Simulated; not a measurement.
Computed results, one entry a study.

```cif
data_cebesn3
_symmetry_space_group_name_H-M 'I4mm'
_symmetry_Int_Tables_number 107
_cell_length_a 4.7898
_cell_length_b 4.7898
_cell_length_c 10.6167
_cell_angle_alpha 90.000
_cell_angle_beta 90.000
_cell_angle_gamma 90.000
_cell_volume 243.57
loop_
_atom_site_label
_atom_site_type_symbol
_atom_site_symmetry_multiplicity
_atom_site_Wyckoff_symbol
_atom_site_fract_x
_atom_site_fract_y
_atom_site_fract_z
_atom_site_occupancy
Ce1 Ce 2 a 0.00000 0.00000 0.32373 1
Sn1 Sn 4 b 0.50000 0.00000 0.09020 1
Sn2 Sn 2 a 0.50000 0.50000 0.28779 1
Be1 Be 2 a 0.00000 0.00000 0.01878 1
_calc_subject 'CeBeSn3: relaxing a made-up structure'
_calc_method 'DFT, PBE, plane-wave PAW, default files, scalar-relativistic, ferromagnetic start, cell and ions relaxed at zero pressure (and 1 further level or step)'
_calc_program 'unnamed code'
_calc_settings_of_one_run 'cutoff 420 eV, 8×8×8 k-mesh, Fermi-Dirac occupations, smearing width 0.05 eV, collinear spin, starting moments 1 0 0 0 0 μB'
_calc_cost '2 runs, 2 min in all on 4 threads of Intel Xeon Platinum 8488C (Sapphire Rapids), shared host (the runs of this entry)'
_calc_notes 'In doubt: a part-filled 4f shell, where there is one, can sit in one of many states, so energies may not be the lowest and differences between runs may mislead; derivatives with an open 4f shell can jump between states, which bears on forces and vibrations. The run is spin-polarised, with a total moment of 1.00 μB a cell (absolute 1.06). The f shell may be open and has no Hubbard U, so its place in energy and the volume are uncertain. Bands cross the Fermi level, so it is a metal or semimetal at this level. Spin-orbit coupling is left out, which can matter for elements this heavy.'
_calc_space_group_relaxed 'I4mm'
_calc_conventional_cell 'a = 4.790, b = 4.790, c = 10.617 Å; α = 90.0°, β = 90.0°, γ = 90.0°'
_calc_volume_per_atom '24.36 Å³ (guess 23.06)'
_calc_total_moment '1.00 μB in the cell of 5 atoms'
```

[Logs are printed without paths, hosts, clocks, repeated set-up lines and the standing remarks that a program may print on its own settings, such as how far it seeks lower states.]

[Hosts, paths, dates, database ids (printed as entryN), source tags and the programs' standing remarks are cut or masked in the printed files.]
